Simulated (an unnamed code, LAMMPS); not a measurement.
# A frame of aqueous Ca2+ and HSO4-, 2.3 mol of salt per kg of water from 360 K (85 atoms): where an added charge goes, part 3 of 4

Does an extra electron or hole in a frame of aqueous Ca2+ and HSO4-, 2.3 mol of salt per kg of water from 360 K (85 atoms) stay spread out, or do the atoms trap it?

unnamed code; Kohn-Sham DFT, r2SCAN+D3(BJ), PAW (set soft_2), plane waves.

The cell: 32 O, 2 S, 50 H and 1 Ca. The network of contacts between molecules at the start is that of the classical potential that made the cell. Only the Γ point is sampled, in a cell whose shortest periodic width is 9 Å. The liquid is relaxed first.

So far. Step 3 (Relaxation): The relaxation converged after 28 steps, 6.51 eV below its start, with a largest force component of 0.058 eV/Å. Step 5 (An extra electron, atoms held): An extra electron, atoms held: the energy stands 3.64 eV above that of the reference, with a moment of 1.00 μB.

## 6. An extra electron, atoms relaxed

The atoms now respond to the charge; the energy gained comes from screening by the atoms, from trapping if the charge localises, and from any strain left in the reference.

File input.yaml:

```yaml
crystal:
  lattice:
    - [9.34568, 0.0, 0.0]
    - [0.0, 9.34568, 0.0]
    - [0.0, 0.0, 9.34568]
  atoms:
    [... the 85 atom lines of step 4 ...]
total_charge: -1
kpoints:
  mp_grid: { grid: [1, 1, 1] }
hamiltonian:
  xc: r2scan
  dispersion: d3bj
scf:
  occupations: { method: fermi_dirac, width: 0.01 }
  lower_state_search: "off"
output:
  forces: true
magnetization:
  spin_polarized: true
  initial_magnetization: 1
relax:
  f_tol: 0.05
  max_steps: 90
```

Run with:

```sh
dft run input.yaml --threads 4 --pin off --max-ram 8192MiB --backend cpu --events-out ev --progress --plain --runs-dir out
```

Numbers of over 12 decimals in the logs are rounded to 6 here.

The log of the run:

```text
[...]
Crystal: 85 atoms, lattice volume = 816.268 Å³
Basis set: ecut = 500 eV, 20719 PW (Γ), exchange–correlation on 288×288×288 points (64 copies of the dense FFT grid, shifted against one another)
Bands: 218, of which v1, the nominal top of the filled ones, is band 133 counted from 1 (132 counted from 0)
Symmetry: 1 space group operations
[...]
k-points: 1
[... 12 lines on functional and potentials left out ...]
Starting moments: Σ|m| = 1 μB on 85 of 85 sites
[...]
SCF iter   1: F=-22578.407616 eV  HF=-22667.846375 eV  |F-HF|=8.94e1  |Δ(HF+E_count)|=         —  Δρ=5.85e-2 (↑5.85e-2 ↓5.51e-2)  dr2=1.20e2  dr2_τ=2.99e0  dr2_m=4.93e-1  M=1.000 μB ∫|m|=1.051 μB  β_m=1.00  ethr=3.10e-3  ⟨swp⟩=11.0  Hψ=2788  notcnv=0  defer=57
[...]
SCF iter  13: F=-22636.074072 eV  HF=-22636.074066 eV  |F-HF|=6.01e-6  |Δ(HF+E_count)|=   9.21e-6  Δρ=7.44e-6 (↑7.44e-6 ↓7.14e-6)  dr2=2.47e-6  dr2_τ=1.49e-8  dr2_m=1.76e-8  M=0.996 μB ∫|m|=1.045 μB  ethr=3.73e-9  ⟨swp⟩=1.0  Hψ=1003  notcnv=0
SCF 1 converged in 13 iterations: F = -22636.074072 eV  dr2 = 2.47e-6
[...]
relax step   1: F+E_penalty+E_count = -22636.07407183 eV  Δ(F+E_penalty+E_count) = +0.000e0 eV  max|allowed force component| = 2.757e-1 eV/Å  Δτ_max = 0.0000 Å  (13 SCF iters, dr2 threshold 6.25e-5 eV, accepted)
[... from here on, the SCF cycles and remarks between the steps are left out ...]
relax step   2: F+E_penalty+E_count = -22636.09312923 eV  Δ(F+E_penalty+E_count) = -1.906e-2 eV  max|allowed force component| = 1.714e-1 eV/Å  Δτ_max = 0.0964 Å  (9 SCF iters, dr2 threshold 4.75e-6 eV, accepted)
relax step   3: F+E_penalty+E_count = -22636.10387144 eV  Δ(F+E_penalty+E_count) = -1.074e-2 eV  max|allowed force component| = 1.812e-1 eV/Å  Δτ_max = 0.0686 Å  (10 SCF iters, accepted)
relax step   4: F+E_penalty+E_count = -22636.10969131 eV  Δ(F+E_penalty+E_count) = -5.820e-3 eV  max|allowed force component| = 1.344e-1 eV/Å  Δτ_max = 0.1012 Å  (7 SCF iters, dr2 threshold 1.27e-5 eV, accepted)
relax step   5: F+E_penalty+E_count = -22636.11528923 eV  Δ(F+E_penalty+E_count) = -5.598e-3 eV  max|allowed force component| = 7.342e-2 eV/Å  Δτ_max = 0.0407 Å  (6 SCF iters, dr2 threshold 9.94e-6 eV, accepted)
relax step   6: F+E_penalty+E_count = -22636.11883959 eV  Δ(F+E_penalty+E_count) = -3.550e-3 eV  max|allowed force component| = 8.216e-2 eV/Å  Δτ_max = 0.0421 Å  (10 SCF iters, accepted)
relax step   7: F+E_penalty+E_count = -22636.12258482 eV  Δ(F+E_penalty+E_count) = -3.745e-3 eV  max|allowed force component| = 1.293e-1 eV/Å  Δτ_max = 0.0961 Å  (11 SCF iters, accepted)
relax step   8: F+E_penalty+E_count = -22636.12526396 eV  Δ(F+E_penalty+E_count) = -2.679e-3 eV  max|allowed force component| = 7.138e-2 eV/Å  Δτ_max = 0.0604 Å  (6 SCF iters, dr2 threshold 1.67e-5 eV, accepted)
relax step   9: F+E_penalty+E_count = -22636.12738094 eV  Δ(F+E_penalty+E_count) = -2.117e-3 eV  max|allowed force component| = 4.627e-2 eV/Å  Δτ_max = 0.0433 Å  (10 SCF iters, accepted)
[...]
SCF iter   2: F=-22636.127381 eV  HF=-22636.127381 eV  |F-HF|=1.05e-8  |Δ(HF+E_count)|=  4.22e-10  Δρ=6.17e-7 (↑6.17e-7 ↓6.09e-7)  dr2=1.02e-8  dr2_τ=1.54e-10  dr2_m=1.00e-11  M=0.998 μB ∫|m|=1.051 μB  ethr=6.48e-12  ⟨swp⟩=2.5  Hψ=710  notcnv=0
SCF 10 converged in 2 iterations: F = -22636.127381 eV  dr2 = 1.02e-8
SCF converged after 2 iterations
Stability not checked: this state was not tested for a lower state beside it, because the mixer in use, unlike msr1, does not test its closes by its own steps (another_mixer; see scf.mixing.algorithm and scf.lower_state_search)
Magnetization: 0.9983 μB (132.9991 up, 132.0009 down)
Absolute magnetization: 1.0506 μB (∫|ρ↑−ρ↓|, with the PAW one-centre terms)
[...]
Per-site moments (μB) at R_I (Å): [(0.00341252, 0.423554), (0.00246557, 0.600002), (0.00353368, 0.600735), (0.00315344, 0.600002), (0.00371791, 0.608813), [...]
Free energy (F): -22636.127381 eV
[...]
Internal energy: -22636.127241 eV  (E = F + TS)
E sigma→0 (E₀):  -22636.127311 eV
Entropy (-TS):   -0.000140 eV (-0.002 meV/atom)
Fermi energy:    3.537594 eV
[...]
--- Forces (eV/Å), atoms counted from 1 ---
  atom   1  O     -0.01643947    -0.00178823     0.00057563
  atom   2  S      0.03929624    -0.00000603    -0.04626709
  atom   3  O     -0.00939144     0.01195219     0.01508745
  atom   4  O     -0.00784086    -0.01280809     0.00580323
  atom   5  O     -0.01514340    -0.00081699     0.02889113
  atom   6  H      0.00629103     0.00118639    -0.00295316
  atom   7  O     -0.01273496     0.00270663     0.01026412
  atom   8  S      0.03419331     0.00385904    -0.00650701
  atom   9  O     -0.01284907    -0.01321780     0.00183983
  atom  10  O     -0.00866444     0.00464628    -0.00066858
  atom  11  O      0.00344367    -0.00695437    -0.00606885
  atom  12  H      0.00833482     0.00751533    -0.00349651
  atom  13  O      0.00794908     0.01338491     0.00389394
  atom  14  H     -0.00301754    -0.00791535    -0.00510786
[...]
atom  84  H      0.00676870     0.00042680    -0.00486412
  atom  85  Ca    -0.01716445     0.00767857    -0.00335838
  max |Σ_I F_I| component: 1.47e-4 eV/Å
--- Relaxed structure (9 steps of the walk, 9 accepted, 0 SCFs on fresh bases) ---
  F+E_penalty+E_count = -22636.12738094 eV   max|allowed force component| = 4.627e-2 eV/Å
  atoms:
    - { symbol: O, position: [0.840732, 0.383329, 0.490081] }
    - { symbol: S, position: [0.974797, 0.369154, 0.591937] }
    - { symbol: O, position: [0.055479, 0.501806, 0.578656] }
    - { symbol: O, position: [0.049391, 0.241802, 0.542536] }
[...]
- { symbol: Ca, position: [0.061936, 0.879943, 0.892760] }
```

Elapsed: 5 min, on 4 threads of Intel Xeon Platinum 8488C (Sapphire Rapids), shared host; peak memory 2.7 GiB.

The relaxation converged after 9 steps, 0.0533 eV below its start, with a largest force component of 0.046 eV/Å.

An extra electron, atoms relaxed: the energy stands 3.59 eV above that of the reference, with a moment of 1.00 μB.

## 7. An extra electron, levels at the relaxed geometry

A single point at the new geometry gives levels and spin density.

File input.yaml:

```yaml
crystal:
  lattice:
    - [9.34568, 0.0, 0.0]
    - [0.0, 9.34568, 0.0]
    - [0.0, 0.0, 9.34568]
  atoms:
    - { symbol: O, position: [0.84073, 0.38333, 0.49008] }
    - { symbol: S, position: [0.9748, 0.36915, 0.59194] }
    - { symbol: O, position: [0.05548, 0.50181, 0.57866] }
    - { symbol: O, position: [0.04939, 0.2418, 0.54254] }
    - { symbol: O, position: [0.91205, 0.34872, 0.73541] }
    - { symbol: H, position: [0.83425, 0.48171, 0.4416] }
    [... 73 atom lines left out ...]
    - { symbol: H, position: [0.75093, 0.40179, 0.06471] }
    - { symbol: H, position: [0.73262, 0.30189, 0.19836] }
    - { symbol: O, position: [0.22345, 0.67135, 0.82835] }
    - { symbol: H, position: [0.31157, 0.68347, 0.88333] }
    - { symbol: H, position: [0.26167, 0.66212, 0.73031] }
    - { symbol: Ca, position: [0.06194, 0.87994, 0.89276] }
total_charge: -1
kpoints:
  mp_grid: { grid: [1, 1, 1] }
hamiltonian:
  xc: r2scan
  dispersion: d3bj
scf:
  occupations: { method: fermi_dirac, width: 0.01 }
  lower_state_search: "off"
output:
  forces: true
  stress: true
  populations: true
  dos:
    method: { smearing: { sigma: 0.08 } }
    de: 0.1
    projected: { site_lists: { Ca: [Ca], H: [H], O: [O], S: [S] } }
  eigenvalues: true
  write_density: true
  write_potential: true
  volumetric_format: npy
magnetization:
  spin_polarized: true
  initial_magnetization: 1
```

The log of the run:

```text
[...]
Crystal: 85 atoms, lattice volume = 816.268 Å³
Basis set: ecut = 500 eV, 20719 PW (Γ), exchange–correlation on 288×288×288 points (64 copies of the dense FFT grid, shifted against one another)
Bands: 218, of which v1, the nominal top of the filled ones, is band 133 counted from 1 (132 counted from 0)
Symmetry: 1 space group operations
[...]
k-points: 1
[... 12 lines on functional and potentials left out ...]
Starting moments: Σ|m| = 1 μB on 85 of 85 sites
[...]
SCF iter   1: F=-22577.811335 eV  HF=-22667.958849 eV  |F-HF|=9.01e1  |Δ(HF+E_count)|=         —  Δρ=5.84e-2 (↑5.84e-2 ↓5.50e-2)  dr2=1.21e2  dr2_τ=2.98e0  dr2_m=4.94e-1  M=1.000 μB ∫|m|=1.057 μB  β_m=1.00  ethr=3.10e-3  ⟨swp⟩=11.0  Hψ=2822  notcnv=0  defer=44
[...]
SCF iter  17: F=-22636.127374 eV  HF=-22636.127374 eV  |F-HF|=1.27e-8  |Δ(HF+E_count)|=   2.46e-7  Δρ=6.89e-7 (↑6.89e-7 ↓6.67e-7)  dr2=2.38e-8  dr2_τ=2.07e-10  dr2_m=2.05e-10  M=0.998 μB ∫|m|=1.051 μB  ethr=3.40e-11  ⟨swp⟩=9.5  Hψ=2564  notcnv=0
SCF 1 converged in 17 iterations: F = -22636.127374 eV  dr2 = 2.38e-8
[...]
SCF converged after 17 iterations
Magnetization: 0.9983 μB (132.9991 up, 132.0009 down)
Absolute magnetization: 1.0507 μB (∫|ρ↑−ρ↓|, with the PAW one-centre terms)
[...]
Per-site moments (μB) at R_I (Å): [(0.0034126, 0.423550), (0.00246592, 0.599985), (0.00353504, 0.600755), (0.00315406, 0.599985), (0.00371824, 0.608795), [...]
Free energy (F): -22636.127374 eV
[...]
Internal energy: -22636.127234 eV  (E = F + TS)
E sigma→0 (E₀):  -22636.127304 eV
Entropy (-TS):   -0.000140 eV (-0.002 meV/atom)
Fermi energy:    3.537678 eV
[...]
--- Forces (eV/Å), atoms counted from 1 ---
  atom   1  O     -0.01491031    -0.00208929     0.00154671
  atom   2  S      0.03845213     0.00425199    -0.04807785
  atom   3  O     -0.01028468     0.00969011     0.01500185
  atom   4  O     -0.00659478    -0.01416852     0.00497084
  atom   5  O     -0.01585339    -0.00105630     0.03079324
  atom   6  H      0.00606605     0.00103839    -0.00316861
  atom   7  O     -0.01153254     0.00363850     0.01069728
  atom   8  S      0.03389422     0.00509628    -0.00719866
  atom   9  O     -0.01332117    -0.01386900     0.00269114
  atom  10  O     -0.00827847     0.00352282    -0.00101782
  atom  11  O      0.00316442    -0.00670614    -0.00606120
  atom  12  H      0.00767993     0.00670947    -0.00360478
  atom  13  O      0.00990946     0.01521274     0.00122654
  atom  14  H     -0.00479224    -0.01005818    -0.00355745
[...]
atom  84  H      0.00604585     0.00054974    -0.00361065
  atom  85  Ca    -0.01739290     0.00768134    -0.00326958
  max |Σ_I F_I| component: 2.50e-4 eV/Å
--- Stress (GPa, compression-positive) ---
       -0.575285       0.051440      -0.104203
        0.051438      -0.735607       0.258697
       -0.104202       0.258701      -0.471966
  P = ⅓ Tr σ = -0.5943 GPa (-5.943 kbar)
--- Band table (eV) ---
[...]
--- Löwdin populations: 85 sites ---
  site symbol       q [e]    m [muB]
     0      O      6.7192     0.0054
     1      S      3.4834     0.0101
     2      O      6.7799     0.0033
[...]
84     Ca      8.2920     0.0356
  spilling = 0.013404 (of n_electrons = 265.000000)
```

The job ended after 63 s (4 threads; peak memory 2.7 GiB).

An extra electron, levels at the relaxed geometry: the energy stands 3.59 eV above that of the reference, with a moment of 1.00 μB.

The levels nearest the highest filled one (over half full), pooled over k-points and spins:

| level less the highest filled one (eV) | occupation |
| --- | --- |
| -5.49 | 1 |
| -5.37 | 1 |
| -5.37 | 1 |
| 0 | 0.999 |
| 0.141 | 0.001 |
| 1.85 | 0 |
| 1.92 | 0 |
| 2.06 | 0 |

Spin density in the ab plane at fractional z = 0.577, with atoms of S and O and H within 0.2 Å of it.

Ten even steps from '0' (-0.57 × 1e-2 e/Å³) to '9' (2.00 × 1e-2 e/Å³), each cell a mean:
```
22222222222222222222222222
22222222222222222222222222
22222222222222223322222222
22222222222222223222222222
22222222222222222222222222
22222222222222224522222222
22222222222222226942222222
22222222113222223422222222
22222222149322222222222222
22222222235222222222222222
22122222222222333332222222
45322222222223333332222222
47422222222223333332222222
22222222222222333332222232
22222222211422444332222232
22222222201933554332222232
22222222212623554332222232
35222222222223444333222222
23222222222223333332222222
22222222222233333322222222
22222222222333333222222222
22222222222333322222222222
22222222222333222222222222
22222222222222222222222222
```
Columns run along a (9.3 Å), rows up along b (9.3 Å). Atoms in or near the plane, at fractional coordinates: S at (0.97, 0.37), O at (0.06, 0.50), H at (0.50, 0.00), H at (0.14, 0.92), O at (0.40, 0.34), O at (0.66, 0.73), H at (0.63, 0.82), O at (0.37, 0.64), H at (0.47, 0.67), H at (0.38, 0.53).

## 8. Neutral at the geometry of the electron

The neutral cell at the new geometry gives the energy of that geometry without the charge.

File input.yaml:

```yaml
crystal:
  lattice:
    - [9.34568, 0.0, 0.0]
    - [0.0, 9.34568, 0.0]
    - [0.0, 0.0, 9.34568]
  atoms:
    [... the 85 atom lines of step 7 ...]
kpoints:
  mp_grid: { grid: [1, 1, 1] }
hamiltonian:
  xc: r2scan
  dispersion: d3bj
scf:
  occupations: { method: fermi_dirac, width: 0.025 }
output:
  forces: true
  stress: true
  populations: true
  dos:
    method: { smearing: { sigma: 0.08 } }
    de: 0.1
    projected: { site_lists: { Ca: [Ca], H: [H], O: [O], S: [S] } }
  eigenvalues: true
```

The log of the run:

```text
[...]
Crystal: 85 atoms, lattice volume = 816.268 Å³
Basis set: ecut = 500 eV, 20719 PW (Γ), exchange–correlation on 288×288×288 points (64 copies of the dense FFT grid, shifted against one another)
Bands: 217, of which v1, the nominal top of the filled ones, is band 132 counted from 1 (131 counted from 0)
Symmetry: 1 space group operations
[...]
k-points: 1
[...]
SCF iter   1: F=—  HF=-22640.872924 eV  |F-HF|=—  |Δ(HF+E_count)|=         —  Δρ=6.45e-3  dr2=4.03e-1  dr2_τ=4.71e0  ethr=1.77e-3  ⟨swp⟩=6.0  Hψ=1025  notcnv=0  defer=72
[...]
SCF iter   9: F=-22639.687308 eV  HF=-22639.687308 eV  |F-HF|=1.15e-7  |Δ(HF+E_count)|=   2.82e-7  Δρ=2.46e-6  dr2=5.03e-8  dr2_τ=4.76e-9  ethr=3.79e-11  ⟨swp⟩=14.0  Hψ=1671  notcnv=0
SCF 1 converged in 9 iterations: F = -22639.687308 eV  dr2 = 5.03e-8
[...]
SCF converged after 9 iterations
Free energy (F): -22639.687308 eV
[...]
Internal energy: -22639.687308 eV  (E = F + TS)
E sigma→0 (E₀):  -22639.687308 eV
Fermi energy:    0.935779 eV
[...]
--- Forces (eV/Å), atoms counted from 1 ---
  atom   1  O     -0.06047520     0.06674710    -0.01558079
  atom   2  S      0.10602336    -0.06268258     0.00391508
  atom   3  O     -0.09302635    -0.09858689    -0.00880802
  atom   4  O     -0.08940387     0.13067344     0.03186916
  atom   5  O     -0.01279312     0.04209751    -0.08643018
  atom   6  H      0.04025080    -0.06344346     0.01721190
  atom   7  O     -0.03432119     0.08884679     0.07090325
  atom   8  S      0.10363352    -0.09930348    -0.01074556
  atom   9  O      0.02591760     0.03894772     0.00659491
  atom  10  O     -0.01641999     0.01400635    -0.04234039
  atom  11  O     -0.13184922     0.08940798    -0.05326301
  atom  12  H      0.01551515    -0.05953218    -0.00233616
  atom  13  O      0.05755079     0.12483861     0.04932759
  atom  14  H     -0.02716455    -0.09325726     0.01392833
[...]
atom  84  H     -0.03635949     0.01725612     0.07384136
  atom  85  Ca    -0.00415951     0.05554323    -0.02312976
  max |Σ_I F_I| component: 9.25e-5 eV/Å
--- Stress (GPa, compression-positive) ---
       -0.867169       0.047175      -0.053970
        0.047173      -1.117361       0.259404
       -0.053969       0.259408      -0.793714
  P = ⅓ Tr σ = -0.9261 GPa (-9.261 kbar)
--- Band table (eV) ---
[...]
--- Löwdin populations: 85 sites ---
  site symbol       q [e]
     0      O      6.7184
     1      S      3.4729
     2      O      6.7756
[...]
84     Ca      8.2547
  spilling = 0.013036 (of n_electrons = 264.000000)
```

Run time: 15 s. Hardware: 4 threads; peak memory 2.2 GiB.

Neutral at the geometry of the electron: the energy stands 0.0272 eV above that of the reference.

(Part 3 of 4 ends here.)

[Logs are printed without paths, hosts, clocks, repeated set-up lines and the standing remarks that a program may print on its own settings, such as how far it seeks lower states.]

[Hosts, paths, dates, database ids (printed as entryN), source tags and the programs' standing remarks are cut or masked in the printed files.]
